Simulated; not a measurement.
# Simulated STM of 2 layers of LiF on Fe(100), part 2 of 2

Aim: Tersoff-Hamann images and vacuum spectra of 2 layers of LiF on Fe(100).

Plane-wave DFT, PBE-D3(BJ), built-in PAW (the session's first sound run).

So far, work function, upper face (eV): step 2 (relaxing the slab) 2.48; step 3 (images and spectra) 2.46.

### Step 4. A changed input

A run with a changed input: it repeats the earlier run that gave the images with kpoints.mp_grid.grid from [22, 22, 1] to [5, 5, 1]; its output block differs too.

Contents of input.yaml:

```yaml
crystal:
  lattice:
    - [2.84964033, 0.0, 0.0]
    - [0.0, 2.84964033, 0.0]
    - [0.0, 0.0, 25.92]
  atoms:
    - { symbol: Fe, position: [0.5, 0.5, 0.3279320988], spin: 2.5 }
    - { symbol: Fe, position: [0.0, 0.0, 0.3832947531], spin: 2.5 }
    - { symbol: Fe, position: [0.5, 0.5, 0.4399603853], spin: 2.5 }
    - { symbol: Fe, position: [0.0, 0.0, 0.4916875532], spin: 2.5 }
    - { symbol: F, position: [0.0, 0.0, 0.5816637208] }
    - { symbol: Li, position: [0.5, 0.5, 0.580375299] }
    - { symbol: F, position: [0.5, 0.5, 0.6599964678] }
    - { symbol: Li, position: [0.0, 0.0, 0.6575597689] }
magnetization:
  spin_polarized: true
kpoints:
  mp_grid: { grid: [5, 5, 1] }
hamiltonian:
  xc: pbe
  dispersion: d3bj
scf:
  occupations: { method: fermi_dirac, width: 0.05 }
  convergence: { dr2_threshold: 1.0e-09 }
  n_extra_bands: 18
efield:
  axis: 3
  dipole_correction: true
  ramp_position: 0.97
  ramp_width: 0.06
output:
  band_densities: [{ e_range: [-0.4, 0] }, { e_range: [0, 0.4] }]
  write_potential: true
  write_density: true
  volumetric_format: npy
basis:
  ecutwfc: "600 eV"
```

Started as:

```console
dft run input.yaml --threads 4 --pin off --max-ram 6144MiB --backend cpu --events-out ev --progress --plain --runs-dir out
```

Elapsed: 12 s, on 4 threads of Intel Xeon at 2.60GHz (Ice Lake), shared host; peak memory 0.93 GiB; 43 s of CPU time.

```csv
quantity,this run,earlier run,difference
"work function, upper face (eV)",2.496,2.464,0.031
"work function, lower face (eV)",4.034,3.922,0.11
dipole along the normal (e·Å),0.06906,0.06542,0.0036
total moment (μB),11.08,10.86,0.22
decay constant at -0.4 V (Å⁻¹),0.9093,0.8960,0.013
"corrugation at -0.4 V, setpoint from 3 Å (Å)",0.2775,0.1149,0.16
"corrugation at -0.4 V, setpoint from 3 Å, polarised tip (Å)",0.3424,0.1159,0.23
decay constant at +0.4 V (Å⁻¹),0.9204,0.9611,-0.041
"corrugation at +0.4 V, setpoint from 3 Å (Å)",0.1832,0.1906,-0.0074
```

What moves beyond 0.01 in its unit (for the dipole 0.5 % and 5e-5 e·Å, for corrugations under 0.1 Å a tenth of their size): corrugation at -0.4 V, setpoint from 3 Å, polarised tip (+0.227 Å), corrugation at -0.4 V, setpoint from 3 Å (+0.163 Å), work function, lower face (+0.112 eV), total moment (+0.223 μB) and dipole along the normal (+0.00364 e·Å), among others.

The change shows in the results, which are not taken further.

### Step 5. A changed input: scf.convergence.dr2_threshold = 1e-06

Another changed input: it repeats the earlier run that gave the images with scf.convergence.dr2_threshold from 1e-09 to 1e-06; its output block differs too.

Edit input.yaml of step 4 so:

```diff
@@ -17,3 +17,3 @@
 kpoints:
-  mp_grid: { grid: [5, 5, 1] }
+  mp_grid: { grid: [22, 22, 1] }
 hamiltonian:
@@ -23,3 +23,3 @@
   occupations: { method: fermi_dirac, width: 0.05 }
-  convergence: { dr2_threshold: 1.0e-09 }
+  convergence: { dr2_threshold: 1.0e-06 }
   n_extra_bands: 18
```

Elapsed: 2 min, on 4 threads; peak memory 3.3 GiB.

This step gave:

| Property | Result |
| --- | --- |
| site moments | 2.956, 2.498, 2.414, 2.843, 0.02322, -0.001679, 4.55e-4, 5.39e-4 μB |
| work function, upper face | 2.463 eV |
| work function, lower face | 3.924 eV |
| dipole along the normal | 0.06555 e·Å |
| decay constant at +0.4 V | 0.9612 Å⁻¹ |
| step between the vacuum levels | -1.461 eV |

Tip height over the top atom over a1 and a2. Constant current at the density 3.151e-07 e/Å^3, sample bias -0.4 V.

Ten even steps from '0' (2.94 Å) to '9' (3.05 Å):
```
000012233444544433221000
000112334455555443321100
001122344555555544322110
111223345566666554332211
222233455666766655433222
223334566777777766543332
333445667788888776654433
334455677888888877655443
444556778899999887765544
445566788999999988766554
445566788999999988766554
455567788999999988776555
445566788999999988766554
445566788999999988766554
444556778899999887765544
334455677888888877655443
333445667788888776654433
223334566777777766543332
222233455666766655433222
111223345566666554332211
001122344555555544322110
000112334455555443321100
000012233444544433221000
000012233444444433221000
```
Columns: a1 from 0 to 0.958; rows upwards: a2 from 0 to 0.958.

Tip height over the top atom over a1 and a2. Constant current at the density 3.850e-07 e/Å^3, sample bias -0.4 V, tip polarisation 0.4 along the up spin.

Ten even steps from '_' (2.94 Å) to '@' (3.05 Å):
```
________..::::----====++++++====----::::..______
______....::----====++++++++++====----::....____
____....::::--====++++++++++++++====--::::....__
......::::--====++++**********++++====--::::....
..::::::--====++++******##******++++====--::::::
::::----====++****##############****++====----::
------====++****####%%%%%%%%%%####****++====----
----====++++**####%%%%%%%%%%%%%%####**++++====--
======++++**####%%%%@@@@@@@@@@%%%%####**++++====
====++++****##%%%%@@@@@@@@@@@@@@%%%%##****++++==
==++++++****##%%%%@@@@@@@@@@@@@@%%%%##****++++++
++++++++**####%%%%@@@@@@@@@@@@@@%%%%####**++++++
==++++++****##%%%%@@@@@@@@@@@@@@%%%%##****++++++
====++++****##%%%%@@@@@@@@@@@@@@%%%%##****++++==
======++++**####%%%%@@@@@@@@@@%%%%####**++++====
----====++++**####%%%%%%%%%%%%%%####**++++====--
------====++****####%%%%%%%%%%####****++====----
::::----====++****##############****++====----::
..::::::--====++++******##******++++====--::::::
......::::--====++++**********++++====--::::....
____....::::--====++++++++++++++====--::::....__
______....::----====++++++++++====----::....____
________..::::----====++++++====----::::..______
________....::----======++======----::....______
```
Columns: a1 from 0 to 0.958; rows upwards: a2 from 0 to 0.958.

Tip height over the top atom over a1 and a2. Constant current at the density 1.340e-07 e/Å^3, sample bias +0.4 V.

Values in Å, 12 rows by 16 columns, each cell a mean:
```
2.91 2.91 2.92 2.94 2.96 2.97 2.98 2.99 2.99 2.99 2.98 2.97 2.95 2.93 2.92 2.91
2.92 2.93 2.94 2.95 2.97 2.99 3.00 3.01 3.01 3.01 3.00 2.98 2.97 2.95 2.93 2.92
2.94 2.95 2.96 2.98 3.00 3.01 3.03 3.04 3.04 3.03 3.02 3.01 2.99 2.97 2.95 2.94
2.96 2.97 2.98 3.00 3.02 3.04 3.05 3.06 3.06 3.06 3.05 3.03 3.01 3.00 2.98 2.97
2.98 2.99 3.00 3.02 3.04 3.06 3.07 3.08 3.08 3.08 3.07 3.05 3.03 3.01 2.99 2.98
2.99 2.99 3.01 3.03 3.05 3.06 3.08 3.09 3.09 3.09 3.07 3.06 3.04 3.02 3.00 2.99
2.98 2.99 3.01 3.02 3.05 3.06 3.08 3.08 3.09 3.08 3.07 3.06 3.04 3.02 3.00 2.99
2.97 2.98 2.99 3.01 3.03 3.05 3.06 3.07 3.07 3.07 3.06 3.04 3.02 3.01 2.99 2.98
2.95 2.96 2.97 2.99 3.01 3.03 3.04 3.05 3.05 3.05 3.04 3.02 3.00 2.98 2.97 2.96
2.93 2.94 2.95 2.96 2.98 3.00 3.01 3.02 3.02 3.02 3.01 3.00 2.98 2.96 2.94 2.93
2.91 2.92 2.93 2.94 2.96 2.98 2.99 3.00 3.00 3.00 2.99 2.97 2.96 2.94 2.92 2.91
2.90 2.91 2.92 2.93 2.95 2.96 2.98 2.99 2.99 2.98 2.97 2.96 2.94 2.93 2.91 2.90
```
Columns: a1 from 0 to 0.958; rows upwards: a2 from 0 to 0.958.

Tip height over the top atom over a1 and a2. Constant current at the density 1.220e-07 e/Å^3, sample bias +0.4 V, tip polarisation 0.4 along the up spin.

Ten even steps from '_' (2.89 Å) to '@' (3.10 Å):
```
________..::::----==============----::::..______
______....::::--======++++++======--::::....____
____....::::--====++++++++++++++====--::::....__
......::::----==++++++******++++++==----::::....
..::::::----==++++**************++++==----::::::
::::::----==++++****##########****++++==----::::
------====++++**####%%%%%%%%%%####**++++====----
----====++++**####%%%%%%%%%%%%%%####**++++====--
======++++****##%%%%@@@@@@@@@@%%%%##****++++====
======++++**##%%%%@@@@@@@@@@@@@@%%%%##**++++====
====++++****##%%%%@@@@@@@@@@@@@@%%%%##****++++==
====++++****##%%%%@@@@@@@@@@@@@@%%%%##****++++==
====++++****##%%%%@@@@@@@@@@@@@@%%%%##****++++==
======++++**##%%%%@@@@@@@@@@@@@@%%%%##**++++====
======++++****##%%%%@@@@@@@@@@%%%%##****++++====
----====++++**####%%%%%%%%%%%%%%####**++++====--
------====++++**####%%%%%%%%%%####**++++====----
::::::----==++++****##########****++++==----::::
..::::::----==++++**************++++==----::::::
......::::----==++++++******++++++==----::::....
____....::::--====++++++++++++++====--::::....__
______....::::--======++++++======--::::....____
________..::::----==============----::::..______
________....::----==============----::....______
```
Columns: a1 from 0 to 0.958; rows upwards: a2 from 0 to 0.958.

```csv
quantity,this run,earlier run,difference
"work function, upper face (eV)",2.463,2.464,-9.5e-4
"work function, lower face (eV)",3.924,3.922,0.0019
dipole along the normal (e·Å),0.06555,0.06542,1.3e-4
total moment (μB),10.86,10.86,-9.4e-5
decay constant at -0.4 V (Å⁻¹),0.8960,0.8960,6.1e-6
"corrugation at -0.4 V, setpoint from 3 Å (Å)",0.1149,0.1149,6.7e-6
"corrugation at -0.4 V, setpoint from 3 Å, polarised tip (Å)",0.1159,0.1159,3.9e-6
decay constant at +0.4 V (Å⁻¹),0.9612,0.9611,3.1e-5
"corrugation at +0.4 V, setpoint from 3 Å (Å)",0.1906,0.1906,-2.8e-5
```

Nothing in the table moves by 0.01 in its unit (for the dipole 0.5 % and 5e-5 e·Å). The run took 12 SCF cycles against 16.

### Step 6. What came out

- work function: 2.46 eV
- filled states, sample bias -0.05 V, setpoint the mean density at 3 Å: corrugation 0.098 Å, highest over Li
- filled states, sample bias -0.05 V, setpoint the mean density at 5 Å: corrugation 0.019 Å, highest over Li
- filled states, sample bias -0.4 V, setpoint the mean density at 3 Å: corrugation 0.11 Å, highest over F
- filled states, sample bias -0.4 V, setpoint the mean density at 5 Å: corrugation 0.015 Å, highest over F
- filled states, sample bias -1.2 V, setpoint the mean density at 3 Å: corrugation 0.11 Å, highest over F
- filled states, sample bias -1.2 V, setpoint the mean density at 5 Å: corrugation 0.015 Å, highest over F
- empty states, sample bias +0.05 V, setpoint the mean density at 3 Å: corrugation 0.13 Å, highest over F
- empty states, sample bias +0.05 V, setpoint the mean density at 5 Å: corrugation 0.033 Å, highest over F
- empty states, sample bias +0.4 V, setpoint the mean density at 3 Å: corrugation 0.19 Å, highest over F
- empty states, sample bias +0.4 V, setpoint the mean density at 5 Å: corrugation 0.037 Å, highest over F
- empty states, sample bias +1.2 V, setpoint the mean density at 3 Å: corrugation 0.037 Å, highest over F
- empty states, sample bias +1.2 V, setpoint the mean density at 5 Å: corrugation 0.013 Å, highest over F

The bright spots lie over Li or, by bias and height, over F in the filled states and over F in the empty states, with corrugations from 0.013 to 0.19 Å. Between 3 and 5 Å the density falls as exp(−2κz) with κ from 0.59 to 1.01 Å⁻¹, so the current drops by a factor of 3.2 to 7.6 per ångström. A spin-polarised tip changes the corrugation; over all biases run the largest change is from 0.098 to 0.12 Å. Windows of 0.1 eV or less hold few states of the mesh, so their images are sensitive to sampling. The Tersoff-Hamann model takes an s-wave tip and leaves out forces between tip and sample. The metal is strained in the plane to fit the layer, and one registry was run. The magnetic order is the one reached from the typed start; other orders were not compared.

[Logs are printed without paths, hosts, clocks, repeated set-up lines and the standing remarks that a program may print on its own settings, such as how far it seeks lower states.]

[Hosts, paths, dates, database ids (printed as entryN), source tags and the programs' standing remarks are cut or masked in the printed files.]
